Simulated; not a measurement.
# A breaking trace: Cl, between Co atomic chains, part 3 of 4

Aim: conductance and force as the electrodes are drawn apart.

DFT PBE, plane waves, PAW; relaxation of a junction, electrodes held but for their tips (the session's first sound run).

So far. Step 4 (Relaxing the junction, displacement 0.3 Å): The largest force component on a free atom ends at 0.009 eV/Å, under the limit of 0.07. The apex atoms end 4.53 Å apart, and their nearest bridge atoms lie at 2.27 Å (Co–Cl) and 2.26 Å (Co–Cl). Step 5 (Transmission, displacement 0.3 Å): The transmission at the computed energy nearest the Fermi level is 0.252 and 0.703 for spin up and down, with 1 spin-up and 4 spin-down channels open in the lead.

### 6. Relaxing the junction, displacement 0.6 Å

This step: DFT PBE, plane waves, PAW; relaxation of a junction, electrodes held but for their tips.

The electrodes are moved to a displacement of 0.6 Å, starting from the last relaxed geometry, with the added length put in thirds behind each tip atom and into one gap between the tips; the free atoms then relax.

The cell differs from the one that the last finished run ended in (c 28.510 → 28.810 Å).

Contents of input.yaml:

```yaml
crystal:
  lattice:
    - [7.0, 0.0, 0.0]
    - [0.0, 7.0, 0.0]
    - [0.0, 0.0, 28.81]
  atoms:
    - { symbol: Co, position: [0.5, 0.5, 0.0], spin: 2.03 }
    - { symbol: Co, position: [0.5, 0.5, 0.074626866], spin: 2.03 }
    - { symbol: Co, position: [0.5, 0.5, 0.149253731], spin: 2.05 }
    - { symbol: Co, position: [0.5, 0.5, 0.223880597], spin: 2.03 }
    - { symbol: Co, position: [0.5, 0.5, 0.305601038], spin: 2.12 }
    - { symbol: Co, position: [0.5, 0.5, 0.382344023], spin: 2.08 }
    - { symbol: Cl, position: [0.5, 0.5, 0.46096341] }
    - { symbol: Co, position: [0.5, 0.5, 0.543049418], spin: 2.08 }
    - { symbol: Co, position: [0.5, 0.5, 0.619785675], spin: 2.12 }
    - { symbol: Co, position: [0.5, 0.5, 0.701492538], spin: 2.03 }
    - { symbol: Co, position: [0.5, 0.5, 0.776119403], spin: 2.05 }
    - { symbol: Co, position: [0.5, 0.5, 0.850746269], spin: 2.03 }
    - { symbol: Co, position: [0.5, 0.5, 0.925373134], spin: 2.03 }
magnetization:
  spin_polarized: true
kpoints:
  mp_grid: { grid: [1, 1, 1] }
scf:
  occupations: { method: fermi_dirac, width: 0.1 }
hamiltonian:
  xc: pbe
relax:
  constraints: [{ sites: [0, 1, 2, 3, 9, 10, 11, 12] }]
  f_tol: 0.07
  max_steps: 30
basis:
  ecutwfc: "340 eV"
```

The run is started by

```sh
> dft run input.yaml --threads 8 --pin off --max-ram 16384MiB --backend cpu --events-out ev --progress --plain --runs-dir out
```

Numbers of over 12 decimals in the logs are rounded to 6 here.

What it wrote:

```text
[...]
Crystal: 13 atoms, lattice volume = 1411.690 Å³
Basis set: ecut = 340 eV, 20139 PW (Γ), exchange–correlation on 90×90×360 points (8 copies of the dense FFT grid, shifted against one another)
Bands: 142, of which v1, the nominal top of the filled ones, is band 106 counted from 1 (105 counted from 0)
Symmetry: 8 space group operations
[...]
- { symbol: Co, position: [0.500000, 0.500000, 0.382625] }
    - { symbol: Cl, position: [0.500000, 0.500000, 0.462684] }
    - { symbol: Co, position: [0.500000, 0.500000, 0.542740] }
    - { symbol: Co, position: [0.500000, 0.500000, 0.616456] }
    - { symbol: Co, position: [0.500000, 0.500000, 0.701493] }
    - { symbol: Co, position: [0.500000, 0.500000, 0.776119403] }
    - { symbol: Co, position: [0.500000, 0.500000, 0.850746269] }
    - { symbol: Co, position: [0.500000, 0.500000, 0.925373134] }
[key lines of the parts left out:]
SCF converged after 9 iterations
Magnetization: 26.9964 μB (118.9982 up, 92.0018 down)
Free energy (F): -62557.980070 eV
Fermi energy:    -2.165289 eV
```

Wall time 23 s (8 threads of Arm Neoverse V2, shared host); peak memory 1.3 GiB.

Relaxation path:

| step | energy less that of the first step (eV) | largest force component (eV/Å) |
| --- | --- | --- |
| 1 | 0.0000 | 0.6522 |
| 2 | -0.0291 | 0.5037 |
| 3 | -0.0663 | 0.1605 |
| 4 | -0.0684 | 0.0036 |

Forces are held to the 8 operations that the run works with; a distortion that breaks them can't arise in this run.

The atoms that moved most (Å):

| atom | dx | dy | dz | length |
| --- | --- | --- | --- | --- |
| Co9 | 0.000 | 0.000 | -0.096 | 0.096 |
| Co5 | 0.000 | 0.000 | 0.095 | 0.095 |
| Cl7 | 0.000 | 0.000 | 0.050 | 0.050 |
| Co8 | 0.000 | 0.000 | -0.009 | 0.009 |
| Co6 | 0.000 | 0.000 | 0.008 | 0.008 |

The largest force component on a free atom ends at 0.004 eV/Å, under the limit of 0.07. The apex atoms end 4.61 Å apart, and their nearest bridge atoms lie at 2.31 Å (Co–Cl) and 2.31 Å (Co–Cl).

### 7. The open system, displacement 0.6 Å

This step: DFT PBE, plane waves, PAW; transmission of a junction between electrodes.

The transmission is computed for this geometry in the same way.

Contents of input.yaml:

```yaml
crystal:
  lattice:
    - [7.0, 0.0, 0.0]
    - [0.0, 7.0, 0.0]
    - [0.0, 0.0, 28.81]
  atoms:
    - { symbol: Co, position: [0.5, 0.5, 0.0], spin: 2.03 }
    - { symbol: Co, position: [0.5, 0.5, 0.074626866], spin: 2.03 }
    - { symbol: Co, position: [0.5, 0.5, 0.149253731], spin: 2.05 }
    - { symbol: Co, position: [0.5, 0.5, 0.223880597], spin: 2.03 }
    - { symbol: Co, position: [0.5, 0.5, 0.3089008328], spin: 2.13 }
    - { symbol: Co, position: [0.5, 0.5, 0.3826248196], spin: 2.11 }
    - { symbol: Cl, position: [0.5, 0.5, 0.4626835631] }
    - { symbol: Co, position: [0.5, 0.5, 0.542739523], spin: 2.11 }
    - { symbol: Co, position: [0.5, 0.5, 0.6164561206], spin: 2.13 }
    - { symbol: Co, position: [0.5, 0.5, 0.701492538], spin: 2.03 }
    - { symbol: Co, position: [0.5, 0.5, 0.776119403], spin: 2.05 }
    - { symbol: Co, position: [0.5, 0.5, 0.850746269], spin: 2.03 }
    - { symbol: Co, position: [0.5, 0.5, 0.925373134], spin: 2.03 }
magnetization:
  spin_polarized: true
kpoints:
  mp_grid: { grid: [1, 1, 4] }
scf:
  occupations: { method: fermi_dirac, width: 0.05 }
hamiltonian:
  xc: pbe
output:
  transmission:
    leads: [[12, 0]]
    e_range: [-0.5, 0.5]
    de: 0.05
    kmesh: [1, 1]
    reduced_basis: true
  write_potential: true
  write_density: true
  volumetric_format: npy
basis:
  ecutwfc: "340 eV"
```

What it wrote:

```text
[...]
Crystal: 13 atoms, lattice volume = 1411.690 Å³
Basis set: ecut = 340 eV, 20139 PW (Γ)
Bands: 142, of which v1, the nominal top of the filled ones, is band 106 counted from 1 (105 counted from 0)
Symmetry: 16 space group operations
[...]
k-points: 3 of 4
[...]
Starting moments: Σ|m| = 24.76 μB on 12 of 13 sites
[...]
k-point 2 ↓: bands = [... 102 lower, -1.5908, -1.5822, -1.5782, -1.5782, -1.5568, -1.5293, -1.5255, -1.4804, ... 32 higher]
--- Transmission ---
  basis      : 349 plane waves across, 33 finite elements along
  points     : 1, standing for a mesh of 1 x 1
[...]
channels       : 1.000000e0 up, 4.000000e0 down
[...]
junction   : crystal 0 to crystal 0, -0.38 to 26.28 Å
    transmission   : 2.449956e-1 up, 6.254616e-1 down
[...]
[key lines of the parts left out:]
SCF converged after 2 iterations
Magnetization: 27.0061 μB (119.0030 up, 91.9970 down)
Free energy (F): -62557.799304 eV
Fermi energy:    -2.142617 eV
```

The job ended after 7.4 min (8 threads; peak memory 4.6 GiB).

Table of transmission by energy, zero at the Fermi level:

| energy (eV) | spin up | spin down |
| --- | --- | --- |
| -0.500 | 0.226 | 0.150 |
| -0.450 | 0.228 | 0.162 |
| -0.400 | 0.230 | 0.176 |
| -0.350 | 0.232 | 0.194 |
| -0.300 | 0.234 | 0.216 |
| -0.250 | 0.236 | 0.245 |
| -0.200 | 0.238 | 0.282 |
| -0.150 | 0.240 | 0.333 |
| -0.100 | 0.242 | 0.402 |
| -0.050 | 0.244 | 0.497 |
| 0.000 | 0.245 | 0.625 |
| 0.050 | 0.246 | 0.797 |
| 0.100 | 0.247 | 1.02 |
| 0.150 | 0.248 | 1.28 |
| 0.200 | 0.249 | 1.55 |
| 0.250 | 0.250 | 1.79 |
| 0.300 | 0.250 | 1.99 |
| 0.350 | 0.250 | 2.09 |
| 0.400 | 0.250 | 2.04 |
| 0.450 | 0.250 | 1.79 |
| 0.500 | 0.250 | 1.44 |

The transmission at the computed energy nearest the Fermi level is 0.245 and 0.625 for spin up and down, with 1 spin-up and 4 spin-down channels open in the lead. The lead's Hamiltonian steps by 48.0 meV, which the program calls too much for a lead.

### 8. Relaxation of the scattering region, displacement 0.9 Å

This step: DFT PBE, plane waves, PAW; relaxation of a junction, electrodes held but for their tips.

The electrodes are moved to a displacement of 0.9 Å, starting from the last relaxed geometry, with the added length put in thirds behind each tip atom and into one gap between the tips; the free atoms then relax.

The cell differs from the one that the last finished run ended in (c 28.810 → 29.110 Å).

Contents of input.yaml:

```yaml
crystal:
  lattice:
    - [7.0, 0.0, 0.0]
    - [0.0, 7.0, 0.0]
    - [0.0, 0.0, 29.11]
  atoms:
    - { symbol: Co, position: [0.5, 0.5, 0.0], spin: 2.03 }
    - { symbol: Co, position: [0.5, 0.5, 0.073857781], spin: 2.02 }
    - { symbol: Co, position: [0.5, 0.5, 0.147715561], spin: 2.05 }
    - { symbol: Co, position: [0.5, 0.5, 0.221573342], spin: 2.04 }
    - { symbol: Co, position: [0.5, 0.5, 0.305717382], spin: 2.13 }
    - { symbol: Co, position: [0.5, 0.5, 0.382116835], spin: 2.11 }
    - { symbol: Cl, position: [0.5, 0.5, 0.461350514] }
    - { symbol: Co, position: [0.5, 0.5, 0.544016684], spin: 2.11 }
    - { symbol: Co, position: [0.5, 0.5, 0.620408823], spin: 2.13 }
    - { symbol: Co, position: [0.5, 0.5, 0.704568877], spin: 2.04 }
    - { symbol: Co, position: [0.5, 0.5, 0.778426658], spin: 2.05 }
    - { symbol: Co, position: [0.5, 0.5, 0.852284439], spin: 2.02 }
    - { symbol: Co, position: [0.5, 0.5, 0.926142219], spin: 2.03 }
magnetization:
  spin_polarized: true
kpoints:
  mp_grid: { grid: [1, 1, 1] }
scf:
  occupations: { method: fermi_dirac, width: 0.1 }
hamiltonian:
  xc: pbe
relax:
  constraints: [{ sites: [0, 1, 2, 3, 9, 10, 11, 12] }]
  f_tol: 0.07
  max_steps: 30
basis:
  ecutwfc: "340 eV"
```

What it wrote:

```text
[...]
Crystal: 13 atoms, lattice volume = 1426.390 Å³
Basis set: ecut = 340 eV, 20355 PW (Γ), exchange–correlation on 90×90×360 points (8 copies of the dense FFT grid, shifted against one another)
Bands: 142, of which v1, the nominal top of the filled ones, is band 106 counted from 1 (105 counted from 0)
Symmetry: 8 space group operations
[...]
- { symbol: Co, position: [0.5, 0.5, 0.309095] }
    - { symbol: Co, position: [0.5, 0.5, 0.382272] }
    - { symbol: Cl, position: [0.5, 0.5, 0.462639] }
    - { symbol: Co, position: [0.5, 0.5, 0.542872] }
    - { symbol: Co, position: [0.5, 0.5, 0.616986] }
    - { symbol: Co, position: [0.5, 0.5, 0.704568877] }
    - { symbol: Co, position: [0.5, 0.5, 0.778426658] }
    - { symbol: Co, position: [0.5, 0.5, 0.852284439] }
    - { symbol: Co, position: [0.5, 0.5, 0.926142219] }
[key lines of the parts left out:]
SCF converged after 6 iterations
Magnetization: 27.0094 μB (119.0047 up, 91.9953 down)
Free energy (F): -62557.772158 eV
Fermi energy:    -2.170375 eV
```

Run time: 24 s. Hardware: 8 threads; peak memory 1.3 GiB; 2.8 min of CPU time.

The steps of the relaxation:

| step | energy less that of the first step (eV) | largest force component (eV/Å) |
| --- | --- | --- |
| 1 | 0.0000 | 0.5974 |
| 2 | -0.0228 | 0.4623 |
| 3 | -0.0532 | 0.1327 |
| 4 | -0.0545 | 0.0259 |
| 5 | -0.0545 | 0.0057 |

Forces are held to the 8 operations that the run works with; a distortion that breaks them can't arise in this run.

The atoms that moved most (Å):

| atom | dx | dy | dz | length |
| --- | --- | --- | --- | --- |
| Co9 | 0.000 | 0.000 | -0.100 | 0.100 |
| Co5 | 0.000 | 0.000 | 0.098 | 0.098 |
| Cl7 | 0.000 | 0.000 | 0.038 | 0.038 |
| Co8 | 0.000 | 0.000 | -0.033 | 0.033 |

The largest force component on a free atom ends at 0.006 eV/Å, under the limit of 0.07. The apex atoms end 4.68 Å apart, and their nearest bridge atoms lie at 2.34 Å (Co–Cl) and 2.34 Å (Co–Cl).

### 9. Transmission between the leads, displacement 0.9 Å

This step: DFT PBE, plane waves, PAW; transmission of a junction between electrodes.

The transmission is computed for this geometry in the same way.

Contents of input.yaml:

```yaml
crystal:
  lattice:
    - [7.0, 0.0, 0.0]
    - [0.0, 7.0, 0.0]
    - [0.0, 0.0, 29.11]
  atoms:
    - { symbol: Co, position: [0.5, 0.5, 0.0], spin: 2.03 }
    - { symbol: Co, position: [0.5, 0.5, 0.073857781], spin: 2.02 }
    - { symbol: Co, position: [0.5, 0.5, 0.147715561], spin: 2.05 }
    - { symbol: Co, position: [0.5, 0.5, 0.221573342], spin: 2.04 }
    - { symbol: Co, position: [0.5, 0.5, 0.3090945458], spin: 2.14 }
    - { symbol: Co, position: [0.5, 0.5, 0.3822715497], spin: 2.12 }
    - { symbol: Cl, position: [0.5, 0.5, 0.4626394278] }
    - { symbol: Co, position: [0.5, 0.5, 0.5428716658], spin: 2.12 }
    - { symbol: Co, position: [0.5, 0.5, 0.6169858126], spin: 2.14 }
    - { symbol: Co, position: [0.5, 0.5, 0.704568877], spin: 2.04 }
    - { symbol: Co, position: [0.5, 0.5, 0.778426658], spin: 2.05 }
    - { symbol: Co, position: [0.5, 0.5, 0.852284439], spin: 2.02 }
    - { symbol: Co, position: [0.5, 0.5, 0.926142219], spin: 2.03 }
magnetization:
  spin_polarized: true
kpoints:
  mp_grid: { grid: [1, 1, 4] }
scf:
  occupations: { method: fermi_dirac, width: 0.05 }
hamiltonian:
  xc: pbe
output:
  transmission:
    leads: [[12, 0]]
    e_range: [-0.5, 0.5]
    de: 0.05
    kmesh: [1, 1]
    reduced_basis: true
  write_potential: true
  write_density: true
  volumetric_format: npy
basis:
  ecutwfc: "340 eV"
```

What it wrote:

```text
[...]
Crystal: 13 atoms, lattice volume = 1426.390 Å³
Basis set: ecut = 340 eV, 20355 PW (Γ)
Bands: 142, of which v1, the nominal top of the filled ones, is band 106 counted from 1 (105 counted from 0)
Symmetry: 8 space group operations
[...]
k-points: 3 of 4 (time reversal used)
[...]
k-point 2 ↓: bands = [... 102 lower, -1.6456, -1.6456, -1.6163, -1.6092, -1.6026, -1.5417, -1.5354, -1.4960, ... 32 higher]
--- Transmission ---
  basis      : 349 plane waves across, 33 finite elements along
  points     : 1, standing for a mesh of 1 x 1
[...]
channels       : 1.000000e0 up, 4.000000e0 down
[...]
junction   : crystal 0 to crystal 0, -0.38 to 26.58 Å
    transmission   : 2.348342e-1 up, 5.832131e-1 down
[...]
[key lines of the parts left out:]
SCF converged after 2 iterations
Magnetization: 27.0215 μB (119.0108 up, 91.9892 down)
Free energy (F): -62557.645038 eV
Fermi energy:    -2.139031 eV
```

The job ended after 7.6 min (8 threads; peak memory 3.9 GiB; 57 min of CPU time).

The transmission at the computed energy nearest the Fermi level is 0.235 and 0.583 for spin up and down, with 1 spin-up and 4 spin-down channels open in the lead. The lead's Hamiltonian steps by 44.3 meV, which the program calls too much for a lead.

### 10. Relaxation of the scattering region, displacement 1.2 Å

This step: DFT PBE, plane waves, PAW; relaxation of a junction, electrodes held but for their tips.

The electrodes are moved to a displacement of 1.2 Å, starting from the last relaxed geometry, with the added length put in thirds behind each tip atom and into one gap between the tips; the free atoms then relax.

The cell differs from the one that the last finished run ended in (c 29.110 → 29.410 Å).

Contents of input.yaml:

```yaml
crystal:
  lattice:
    - [7.0, 0.0, 0.0]
    - [0.0, 7.0, 0.0]
    - [0.0, 0.0, 29.41]
  atoms:
    - { symbol: Co, position: [0.5, 0.5, 0.0], spin: 2.02 }
    - { symbol: Co, position: [0.5, 0.5, 0.073104386], spin: 2.01 }
    - { symbol: Co, position: [0.5, 0.5, 0.146208772], spin: 2.05 }
    - { symbol: Co, position: [0.5, 0.5, 0.219313158], spin: 2.04 }
    - { symbol: Co, position: [0.5, 0.5, 0.305941592], spin: 2.14 }
    - { symbol: Co, position: [0.5, 0.5, 0.38177235], spin: 2.12 }
    - { symbol: Cl, position: [0.5, 0.5, 0.461320427] }
    - { symbol: Co, position: [0.5, 0.5, 0.544134451], spin: 2.12 }
    - { symbol: Co, position: [0.5, 0.5, 0.620892792], spin: 2.14 }
    - { symbol: Co, position: [0.5, 0.5, 0.707582455], spin: 2.04 }
    - { symbol: Co, position: [0.5, 0.5, 0.780686842], spin: 2.06 }
    - { symbol: Co, position: [0.5, 0.5, 0.853791228], spin: 2.01 }
    - { symbol: Co, position: [0.5, 0.5, 0.926895614], spin: 2.02 }
magnetization:
  spin_polarized: true
kpoints:
  mp_grid: { grid: [1, 1, 1] }
scf:
  occupations: { method: fermi_dirac, width: 0.1 }
hamiltonian:
  xc: pbe
relax:
  constraints: [{ sites: [0, 1, 2, 3, 9, 10, 11, 12] }]
  f_tol: 0.07
  max_steps: 30
basis:
  ecutwfc: "340 eV"
```

What it wrote:

```text
[...]
Crystal: 13 atoms, lattice volume = 1441.090 Å³
Basis set: ecut = 340 eV, 20581 PW (Γ), exchange–correlation on 90×90×360 points (8 copies of the dense FFT grid, shifted against one another)
Bands: 142, of which v1, the nominal top of the filled ones, is band 106 counted from 1 (105 counted from 0)
Symmetry: 8 space group operations
[...]
- { symbol: Co, position: [0.5, 0.5, 0.309291] }
    - { symbol: Co, position: [0.5, 0.5, 0.381644] }
    - { symbol: Cl, position: [0.5, 0.5, 0.461771] }
    - { symbol: Co, position: [0.5, 0.5, 0.541792] }
    - { symbol: Co, position: [0.5, 0.5, 0.614740] }
    - { symbol: Co, position: [0.5, 0.5, 0.707582] }
    - { symbol: Co, position: [0.5, 0.5, 0.780687] }
    - { symbol: Co, position: [0.5, 0.5, 0.853791] }
    - { symbol: Co, position: [0.5, 0.5, 0.926896] }
[key lines of the parts left out:]
SCF converged after 9 iterations
Magnetization: 27.0229 μB (119.0115 up, 91.9885 down)
Free energy (F): -62557.612124 eV
Fermi energy:    -2.171257 eV
```

Wall time 25 s (8 threads); peak memory 1.3 GiB.

The largest force component on a free atom ends at 0.015 eV/Å, under the limit of 0.07. The apex atoms end 4.71 Å apart, and their nearest bridge atoms lie at 2.36 Å (Co–Cl) and 2.35 Å (Co–Cl).

### 11. Transmission between the leads, displacement 1.2 Å

This step: DFT PBE, plane waves, PAW; transmission of a junction between electrodes.

The transmission is computed for this geometry in the same way.

Contents of input.yaml:

```yaml
crystal:
  lattice:
    - [7.0, 0.0, 0.0]
    - [0.0, 7.0, 0.0]
    - [0.0, 0.0, 29.41]
  atoms:
    - { symbol: Co, position: [0.5, 0.5, 0.0], spin: 2.02 }
    - { symbol: Co, position: [0.5, 0.5, 0.073104386], spin: 2.01 }
    - { symbol: Co, position: [0.5, 0.5, 0.146208772], spin: 2.05 }
    - { symbol: Co, position: [0.5, 0.5, 0.219313158], spin: 2.04 }
    - { symbol: Co, position: [0.5, 0.5, 0.3092914376], spin: 2.15 }
    - { symbol: Co, position: [0.5, 0.5, 0.3816443305], spin: 2.13 }
    - { symbol: Cl, position: [0.5, 0.5, 0.4617709441] }
    - { symbol: Co, position: [0.5, 0.5, 0.5417922717], spin: 2.12 }
    - { symbol: Co, position: [0.5, 0.5, 0.6147399784], spin: 2.14 }
    - { symbol: Co, position: [0.5, 0.5, 0.707582455], spin: 2.04 }
    - { symbol: Co, position: [0.5, 0.5, 0.780686842], spin: 2.06 }
    - { symbol: Co, position: [0.5, 0.5, 0.853791228], spin: 2.01 }
    - { symbol: Co, position: [0.5, 0.5, 0.926895614], spin: 2.02 }
magnetization:
  spin_polarized: true
kpoints:
  mp_grid: { grid: [1, 1, 4] }
scf:
  occupations: { method: fermi_dirac, width: 0.05 }
hamiltonian:
  xc: pbe
output:
  transmission:
    leads: [[12, 0]]
    e_range: [-0.5, 0.5]
    de: 0.05
    kmesh: [1, 1]
    reduced_basis: true
  write_potential: true
  write_density: true
  volumetric_format: npy
basis:
  ecutwfc: "340 eV"
```

What it wrote:

```text
[...]
Crystal: 13 atoms, lattice volume = 1441.090 Å³
Basis set: ecut = 340 eV, 20581 PW (Γ)
Bands: 142, of which v1, the nominal top of the filled ones, is band 106 counted from 1 (105 counted from 0)
Symmetry: 8 space group operations
[...]
k-points: 3 of 4 (time reversal used)
[...]
k-point 2 ↓: bands = [... 102 lower, -1.7025, -1.7025, -1.6570, -1.6227, -1.6155, -1.5451, -1.5374, -1.5061, ... 32 higher]
--- Transmission ---
  basis      : 349 plane waves across, 34 finite elements along
  points     : 1, standing for a mesh of 1 x 1
[...]
channels       : 1.000000e0 up, 4.000000e0 down
[...]
junction   : crystal 0 to crystal 0, -0.38 to 26.88 Å
    transmission   : 2.155559e-1 up, 5.122769e-1 down
[...]
[key lines of the parts left out:]
SCF converged after 2 iterations
Magnetization: 27.0516 μB (119.0258 up, 91.9742 down)
Free energy (F): -62557.473306 eV
Fermi energy:    -2.125181 eV
```

Run time: 8.6 min. Hardware: 8 threads; peak memory 4 GiB; 65 min of CPU time.

The transmission at the computed energy nearest the Fermi level is 0.216 and 0.512 for spin up and down, with 1 spin-up and 4 spin-down channels open in the lead. The lead's Hamiltonian steps by 40.1 meV, which the program calls too much for a lead.

[end of part 3 of 4]

[Logs are printed without paths, hosts, clocks, repeated set-up lines and the standing remarks that a program may print on its own settings, such as how far it seeks lower states.]

[Hosts, paths, dates, database ids (printed as entryN), source tags and the programs' standing remarks are cut or masked in the printed files.]
